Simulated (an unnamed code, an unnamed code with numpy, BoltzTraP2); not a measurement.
# Carriers in KLuSe2 (invented, CuAu-ordered zincblende type), part 2 of 2

How do electrons and holes move in KLuSe2 (invented, CuAu-ordered zincblende type)? Find the band edges, their curvature and the transport coefficients against doping.

unnamed code; DFT PBEsol, scalar-relativistic, plane waves, PAW.

So far, gap on the ground-state mesh (eV): step 2 (a first look on a coarse mesh) 1.51; step 3 (rough relaxation) 2.46; step 4 (relaxation) 2.45; step 5 (tighter thresholds) 2.45; step 7 (effective masses) 2.45.

## (8) Boltzmann transport at constant relaxation time

Boltzmann transport with one relaxation time: doping only moves the chemical potential, and τ drops out of the Seebeck and Hall coefficients.

This step: DFT PBEsol, scalar-relativistic, plane waves, PAW (unnamed code with numpy post-processing).

Numbers from this step:

```
hole density-of-states mass at 300 K     : 8.2 m_e, all valleys
electron density-of-states mass at 300 K : 0.393 m_e, all valleys; rough where light
gap used                                 : 2.449 eV
```

Rigid bands, constant relaxation time; rows that the mesh does not resolve are left out; y agrees with x. Transport, by row, the first 40 of 48 rows:

```csv
T (K),"doping (cm^-3, + holes)",mu - E_VBM (eV),S x (uV/K),S z (uV/K),sigma/tau x (1/(Ω m s)),sigma/tau z (1/(Ω m s)),kappa_e/tau x (W/(m K s)),kappa_e/tau z (W/(m K s)),S² sigma/tau x (W/(m K² s)),S² sigma/tau z (W/(m K² s)),"R_H, B along z (cm³/C)",Lorenz number (1e-8 V²/K²),conductivity mass (m_e),minority/majority carriers,mean S with tau ~ 1/DOS (uV/K)
300,-1.00e21,2.834,-63.7,-19.5,4.20e19,1.05e19,2.92e14,7.31e13,1.70e11,3.98e9,-0.00737,2.32,0.895,1.40e-48,18.1
300,-3.00e20,2.747,-69.2,-30.2,1.77e19,7.80e18,1.56e14,5.45e13,8.48e10,7.12e9,-0.0228,2.83,0.587,1.40e-46,46.1
300,-1.00e20,2.632,-60.8,-53.9,7.42e18,4.10e18,5.48e13,2.79e13,2.74e10,1.19e10,-0.0627,2.42,0.446,3.60e-44,-28.4
300,-3.00e19,2.529,-113.5,-109.9,2.38e18,1.38e18,1.53e13,8.58e12,3.07e10,1.67e10,-0.208,2.12,0.412,6.40e-42,-75.6
300,-1.00e19,2.476,-187.1,-184.5,8.15e17,4.80e17,4.83e12,2.76e12,2.85e10,1.63e10,-0.624,1.96,0.401,1.50e-40,-141.9
300,-3.00e18,2.435,-282.4,-279.9,2.47e17,1.46e17,1.40e12,8.07e11,1.97e10,1.14e10,-2.08,1.88,0.397,2.50e-39,-232.9
300,-1.00e18,2.404,-374.6,-372,8.24e16,4.88e16,4.62e11,2.67e11,1.16e10,6.76e9,-6.25,1.86,0.396,2.50e-38,-323.5
300,-1.00e17,2.343,-571.8,-569.2,8.25e15,4.89e15,4.60e10,2.66e10,2.70e9,1.59e9,-62.5,1.85,0.395,2.60e-36,-520
300,1.00e17,0.2244,953.3,885.2,1.51e15,5.42e13,6.61e9,2.16e8,1.37e9,42500000,48.2,1.46,2.76,2.60e-36,923.7
300,1.00e18,0.1649,754.9,686.8,1.51e16,5.42e14,6.61e10,2.16e9,8.58e9,2.56e8,4.82,1.46,2.76,2.60e-38,725.3
300,3.00e18,0.1365,660.2,592.2,4.52e16,1.62e15,1.98e11,6.48e9,1.97e10,5.70e8,1.61,1.46,2.76,2.90e-39,630.7
300,1.00e19,0.1052,556.5,488.6,1.50e17,5.39e15,6.62e11,2.16e10,4.66e10,1.29e9,0.482,1.46,2.76,2.60e-40,527.2
300,3.00e19,0.0765,462,394.3,4.51e17,1.60e16,1.99e12,6.49e10,9.63e10,2.49e9,0.16,1.46,2.76,2.80e-41,433
300,1.00e20,0.0444,358.7,292.2,1.50e18,5.15e16,6.64e12,2.17e11,1.93e11,4.39e9,0.0478,1.47,2.77,2.50e-42,331.1
300,3.00e20,0.013,265.3,202.3,4.48e18,1.40e17,2.00e13,6.52e11,3.15e11,5.72e9,0.0157,1.49,2.79,2.40e-43,241.6
300,1.00e21,-0.0284,165.7,118.7,1.46e19,3.51e17,6.78e13,2.18e12,4.00e11,4.95e9,0.0045,1.56,2.87,1.50e-44,153.7
600,-1.00e21,2.82,-105.4,-36.7,4.14e19,9.77e18,5.60e14,1.18e14,4.60e11,1.32e10,-0.00733,2.23,0.913,3.20e-24,33.9
600,-3.00e20,2.703,-130.1,-67.1,1.61e19,6.37e18,2.82e14,7.66e13,2.72e11,2.86e10,-0.0238,2.77,0.658,1.00e-22,6.9
600,-1.00e20,2.597,-146.7,-110,6.62e18,3.32e18,1.17e14,3.84e13,1.43e11,4.02e10,-0.0666,2.73,0.51,2.40e-21,-57.8
600,-3.00e19,2.495,-208.3,-185.9,2.19e18,1.19e18,3.40e13,1.29e13,9.50e10,4.13e10,-0.215,2.42,0.455,5.70e-20,-136.2
600,-1.00e19,2.423,-289.8,-271.3,7.50e17,4.18e17,1.10e13,4.38e12,6.30e10,3.08e10,-0.64,2.28,0.441,6.80e-19,-220.1
600,-3.00e18,2.355,-388.9,-371.6,2.27e17,1.28e17,3.24e12,1.32e12,3.44e10,1.76e10,-2.13,2.23,0.436,8.50e-18,-319.4
600,-1.00e18,2.297,-482.2,-465.3,7.60e16,4.27e16,1.07e12,4.39e11,1.77e10,9.24e9,-6.39,2.22,0.434,7.90e-17,-412.8
600,-1.00e17,2.177,-680,-663.3,7.61e15,4.28e15,1.07e11,4.39e10,3.52e9,1.88e9,-63.8,2.21,0.434,8.00e-15,-610.6
600,1.00e17,0.4986,1005,1025,1.33e15,3.68e13,8.24e9,6.38e8,1.34e9,38600000,49.1,1.06,3.13,8.00e-15,1007
600,1.00e18,0.3796,806.2,826.8,1.33e16,3.67e14,8.24e10,6.38e9,8.65e9,2.51e8,4.91,1.06,3.13,8.00e-17,808.3
600,3.00e18,0.3227,711.5,732.1,3.99e16,1.10e15,2.47e11,1.92e10,2.02e10,5.91e8,1.64,1.06,3.13,8.90e-18,713.6
600,1.00e19,0.2604,607.7,628.6,1.33e17,3.67e15,8.24e11,6.38e10,4.91e10,1.45e9,0.491,1.06,3.13,8.00e-19,609.9
600,3.00e19,0.2033,513,534.4,3.99e17,1.10e16,2.47e12,1.92e11,1.05e11,3.14e9,0.164,1.06,3.14,8.80e-20,515.4
600,1.00e20,0.1402,409.2,432.4,1.33e18,3.63e16,8.25e12,6.39e11,2.22e11,6.79e9,0.0492,1.06,3.14,7.80e-21,412
600,3.00e20,0.0808,314.2,342.6,3.95e18,1.07e17,2.48e13,1.92e12,3.90e11,1.25e10,0.0164,1.07,3.17,8.30e-22,318.5
600,1.00e21,0.0093,209.2,255.5,1.29e19,3.38e17,8.34e13,6.39e12,5.63e11,2.21e10,0.00497,1.11,3.25,6.20e-23,217.8
900,-1.00e21,2.794,-136.8,-55,4.02e19,8.75e18,7.62e14,1.34e14,7.53e11,2.65e10,-0.00729,2.06,0.947,5.60e-16,11.7
900,-3.00e20,2.651,-184.9,-104.9,1.46e19,5.02e18,3.48e14,7.48e13,5.00e11,5.53e10,-0.0244,2.5,0.74,1.20e-14,-32.7
900,-1.00e20,2.536,-232.1,-165.5,5.62e18,2.38e18,1.46e14,3.44e13,3.03e11,6.53e10,-0.0713,2.67,0.62,1.60e-13,-102.4
900,-3.00e19,2.424,-308.7,-251.6,1.82e18,8.45e17,4.76e13,1.18e13,1.74e11,5.35e10,-0.233,2.65,0.565,2.20e-12,-191.5
900,-1.00e19,2.332,-394.1,-340.4,6.23e17,2.97e17,1.62e13,4.11e12,9.68e10,3.44e10,-0.694,2.63,0.548,2.20e-11,-280.8
900,-3.00e18,2.236,-494.4,-442,1.89e17,9.07e16,4.88e12,1.25e12,4.62e10,1.77e10,-2.31,2.61,0.542,2.50e-10,-382.4
900,-1.00e18,2.15,-588.1,-536.1,6.31e16,3.04e16,1.63e12,4.18e11,2.18e10,8.74e9,-6.91,2.61,0.54,2.30e-9,-476.5
900,-1.00e17,1.971,-786.1,-734.2,6.32e15,3.05e15,1.63e11,4.19e10,3.90e9,1.64e9,-69.1,2.61,0.539,2.30e-7,-674.7
```

Mean of the diagonal. Seebeck coefficient against p-type doping:

```csv
p-type doping (cm^-3),300 K (μV/K),600 K (μV/K),900 K (μV/K)
1.0e17,931,1011,1052
1.0e18,732,813,854
3.0e18,638,718,759
1.0e19,534,615,656
3.0e19,439,520,561
1.0e20,336,417,457
3.0e20,244,324,363
1.0e21,150,225,260
```

The density of states has structure finer than the step of the table below, so its rows give means over 0.1 eV, whole bins alone (the curve runs from -1.5 to 3.94 eV). Peaks (eV: height): -1.32: 14.9, -1.12: 18.1, -0.74: 9.82, -0.32: 7.23, -0.10: 8.05, 3.60: 6.98.

Density of states against energy, zero at the valence-band maximum; means over each step:

```csv
energy (eV),density of states (states/eV/cell)
-1.4,6.57
-1.3,13.1
-1.2,6.64
-1.1,12.6
-1.0,1.87
-0.9,2.40
-0.8,7.47
-0.7,6.78
-0.6,2.55
-0.5,2.06
-0.4,3.64
-0.3,5.12
-0.2,4.37
-0.1,6.31
0.0,1.83
0.1,0
0.2,0
0.3,0
0.4,0
0.5,0
0.6,0
0.7,0
0.8,0
0.9,0
1.0,0
1.1,0
1.2,0
1.3,0
1.4,0
1.5,0
1.6,0
1.7,0
1.8,0
1.9,0
2.0,0
2.1,0
2.2,0
2.3,0
2.4,0.00105
2.5,0.0526
2.6,0.108
2.7,0.155
2.8,1.35
2.9,1.81
3.0,1.93
3.1,2.04
3.2,2.20
3.3,2.42
3.4,2.81
3.5,3.87
3.6,6.18
3.7,5.21
3.8,4.28
```

Settings: bands on 14×14×8 points, 1171 star functions (5 a point), sums on 81×81×48; no shift of the gap.

The thermal density-of-states mass of electrons, 0.39 mₑ, agrees with 0.39 mₑ from the curvature and the valley count.

## (9) BoltzTraP2

A public code on the same bands checks the own sums.

This step: DFT PBEsol, scalar-relativistic, plane waves, PAW; rigid bands, constant relaxation time (BoltzTraP2 26.3.1).

The run is started by

```sh
$ btp2 -vv -n 2 interpolate -m 5 -e -0.2 -E 0.2 boltztrap.boltztrap
$ btp2 -vv -n 2 integrate interpolation.bt2 300:1000:300
```

The job ended after 3.7 s (2 threads of Intel Xeon 6975P-C (Granite Rapids), shared host; peak memory 0.9 GiB).

Resolved: 1.6 or more steps of the interpolation mesh to the thermal or Fermi wavevector, and some 400 points in the thermal shell; interpolated between the rows of .condtens and .halltens to the stated doping; y agrees with x. Transport, by row:

```csv
T (K),"doping (cm^-3, + holes)",mu - E_VBM (eV),S x (uV/K),S z (uV/K),sigma/tau x (1/(Ω m s)),sigma/tau z (1/(Ω m s)),kappa_e/tau x (W/(m K s)),kappa_e/tau z (W/(m K s)),"R_H xyz, B along z (cm³/C)",resolved by the mesh
300,-1.00e21,2.835,-67.8,-19.5,4.20e19,1.06e19,2.86e14,7.31e13,-0.00739,yes
300,-3.00e20,2.747,-65.4,-31.7,1.83e19,7.74e18,1.51e14,5.39e13,-0.0221,no
300,-1.00e20,2.631,-56.6,-48.6,7.45e18,4.05e18,5.49e13,2.85e13,-0.0625,no
300,-3.00e19,2.53,-115.8,-111.9,2.38e18,1.42e18,1.53e13,8.60e12,-0.208,no
300,-1.00e19,2.476,-189.5,-188,7.88e17,4.73e17,4.90e12,2.79e12,-0.646,no
300,-1.00e18,2.403,-370.6,-373.8,7.94e16,4.69e16,4.88e11,2.71e11,-6.51,no
300,1.00e18,0.1651,755.5,685,1.51e16,5.45e14,6.54e10,2.15e9,4.78,yes
300,1.00e19,0.1054,557.2,487,1.51e17,5.42e15,6.56e11,2.19e10,0.478,yes
300,3.00e19,0.0767,462.6,392.9,4.53e17,1.61e16,1.97e12,6.58e10,0.159,yes
300,1.00e20,0.0445,359.3,291,1.51e18,5.16e16,6.59e12,2.19e11,0.0476,yes
300,3.00e20,0.0131,265.7,201.8,4.50e18,1.40e17,1.99e13,6.58e11,0.0157,yes
300,1.00e21,-0.0283,165.5,119,1.47e19,3.50e17,6.73e13,2.17e12,0.00458,yes
600,-1.00e21,2.82,-105.5,-37.3,4.14e19,9.82e18,5.60e14,1.17e14,-0.00733,yes
600,-3.00e20,2.703,-130.3,-67.9,1.61e19,6.32e18,2.81e14,7.70e13,-0.0237,yes
600,-1.00e20,2.597,-146.8,-108.4,6.63e18,3.33e18,1.17e14,3.87e13,-0.0665,no
600,-3.00e19,2.495,-209.8,-185.5,2.18e18,1.20e18,3.38e13,1.28e13,-0.215,yes
600,-1.00e19,2.424,-291.5,-271.8,7.44e17,4.20e17,1.09e13,4.33e12,-0.646,yes
600,-1.00e18,2.297,-483.5,-466.1,7.51e16,4.26e16,1.07e12,4.34e11,-6.46,yes
600,1.00e18,0.3797,805.7,825.9,1.34e16,3.67e14,8.20e10,6.32e9,4.95,yes
600,1.00e19,0.2606,607.3,628,1.34e17,3.67e15,8.23e11,6.37e10,0.495,yes
600,3.00e19,0.2035,512.6,533.9,4.00e17,1.10e16,2.47e12,1.91e11,0.165,yes
600,1.00e20,0.1404,408.8,431.9,1.33e18,3.63e16,8.24e12,6.39e11,0.0495,yes
600,3.00e20,0.0809,313.8,342.2,3.97e18,1.07e17,2.48e13,1.92e12,0.0165,yes
600,1.00e21,0.0094,208.7,255.3,1.29e19,3.37e17,8.35e13,6.39e12,0.00501,yes
900,-1.00e21,2.794,-136.7,-55.4,4.03e19,8.75e18,7.62e14,1.33e14,-0.00728,yes
900,-3.00e20,2.651,-184.9,-105,1.46e19,5.00e18,3.47e14,7.52e13,-0.0244,yes
900,-1.00e20,2.536,-232.5,-164.9,5.63e18,2.39e18,1.46e14,3.46e13,-0.0713,yes
900,-3.00e19,2.424,-309.6,-251.2,1.82e18,8.47e17,4.74e13,1.18e13,-0.233,yes
900,-1.00e19,2.332,-395.1,-340.2,6.22e17,2.98e17,1.61e13,4.09e12,-0.695,yes
900,-1.00e18,2.15,-589.1,-535.9,6.29e16,3.05e16,1.62e12,4.16e11,-6.93,yes
900,1.00e18,0.6071,825.3,910.6,1.18e16,4.22e14,8.82e10,9.06e9,5.81,yes
900,1.00e19,0.4284,626.9,712.4,1.18e17,4.22e15,8.84e11,9.08e10,0.581,yes
900,3.00e19,0.3429,532.2,617.9,3.52e17,1.27e16,2.65e12,2.72e11,0.194,yes
900,1.00e20,0.2486,428.2,514.9,1.17e18,4.22e16,8.86e12,9.05e11,0.0583,yes
900,3.00e20,0.1608,332.9,422.3,3.49e18,1.27e17,2.67e13,2.70e12,0.0196,yes
900,1.00e21,0.0579,227.1,324.6,1.13e19,4.32e17,8.99e13,8.80e12,0.00607,yes
```

Where its mesh resolves the carriers it lies within 3 µV/K of the own sums, in the mean over directions.

## (10) Another input tried

In this try the input is made faulty on purpose, to show what that does.

An input tried on the way.

This step: DFT PBEsol, scalar-relativistic, plane waves, PAW (unnamed code).

Contents of input.yaml:

```yaml
crystal:
  lattice:
    - [4.3440003347, 0.0, 0.0]
    - [0.0, 4.3440003347, 0.0]
    - [0.0, 0.0, 7.6735894782]
  atoms:
    - { symbol: K, position: [0.0, 0.0, 0.0] }
    - { symbol: Lu, position: [0.5, 0.5, 0.5] }
    - { symbol: Se, position: [0.0, 0.5, 0.300826761] }
    - { symbol: Se, position: [0.5, 0.0, 0.699173239] }
kpoints:
  mp_grid: { grid: [6, 6, 4] }
hamiltonian:
  xc: pbesol
scf:
  occupations: { method: fixed }
output:
  forces: true
  stress: true
  eigenvalues: true
phonons:
  supercell: [2, 2, 2]
  carrier_mobility: { mesh: [33, 33, 33] }
```

The run is started by

```sh
$ dft run input.yaml --threads 2 --pin off --max-ram 5120MiB --backend cpu --events-out ev --progress --plain --runs-dir out
```

Wall time 0.13 s (2 threads); peak memory 0.13 GiB.

The program refused the input before any cycle.

The program's message: “Error: invalid value for `phonons.carrier_mobility.mesh`: [33, 33, 33] has a division that is odd or under 6; the run checks its convergence on every second point of the mesh, which must leave 3 or mo …”

The fault put into the input: an odd carrier mesh; the run halves it to check convergence, so it must be even.

## (11) A request that does not fit, k-mesh 6×6×4

Edit input.yaml of step 10 so:

```diff
@@ -20,4 +20,2 @@
   eigenvalues: true
-phonons:
-  supercell: [2, 2, 2]
-  carrier_mobility: { mesh: [33, 33, 33] }
+  boltztrap: { nscf_kmesh: { kspacing: 0.1 } }
```

The job ended after 0.02 s (2 threads; peak memory 0.028 GiB).

The program refused the input before any cycle.

The program's message: “Error: YAML parse error: error: line 21 column 28: expected sequence start
  --> <input>:21:28
   |
19 |   stress: true
20 |   eigenvalues: true
21 |   boltztrap: { nscf_kmesh: { kspacing: 0.1 } } …”

The fault put into the input: a spacing typed where the band mesh wants three integers.

## (12) What came out

```yaml
gap: 2.449 eV, direct
valence_band_maximum: Γ
conduction_band_minimum: Γ
electron_masses_m: 0.333, 0.333, 0.543
hole_masses_along_100_from_the_top_branch_down_m: 9.99, 0.453
hole_masses_along_001_from_the_top_branch_down_m: 10.8, 10.8
seebeck_coefficient_at_300_k_n_type_1e19_cm_minus3_x_y_z: -187, -187, -184 µV/K
seebeck_coefficient_at_300_k_p_type_1e19_cm_minus3_x_y_z: 556, 556, 489 µV/K
```

KLuSe2 (invented, CuAu-ordered zincblende type) has a direct gap of 2.45 eV at this level, from Γ to Γ, with conductivity masses of 0.38 mₑ (from the curvature) for electrons and 2.8 mₑ (thermal average) for holes. The conduction valley is anisotropic: its heaviest mass is 1.6 times its lightest. The valence top is 2-fold degenerate, so holes have several branches whose masses depend on direction. At 1e20 cm⁻³ and 300 K the power factor over τ is larger for holes, by a factor of 5.9; equal relaxation times are assumed, which favours heavy bands. BoltzTraP2 and the finer own interpolation differ by 0 µV/K in the median over 30 shared points, 3 at most. Between 1e17 and 1e18 cm⁻³ the Seebeck coefficient of holes falls by 198 µV/K, the (k/e) ln 10 = 198 µV/K a decade of a non-degenerate gas. At 300 K and 1e18 cm⁻³ the holes give a Lorenz number of 1.46e-8 V²/K², against 1.86e-8 for one parabolic band: bands that are flat along one direction or narrow against kT pull it down (1.49e-8 in two dimensions). Semilocal functionals usually give gaps that are too small, and light masses that are too light along with them. Spin–orbit coupling is left out, which can shift and split bands of the heavier elements. The structure was built on a prototype and is not known to exist; its stability against other structures was not tested.

[Launcher and loader lines and one remark on files are left out of these logs.]

[Logs are printed without paths, hosts, clocks, repeated set-up lines and the standing remarks that a program may print on its own settings, such as how far it seeks lower states.]

[Hosts, paths, dates, database ids (printed as entryN), source tags and the programs' standing remarks are cut or masked in the printed files.]
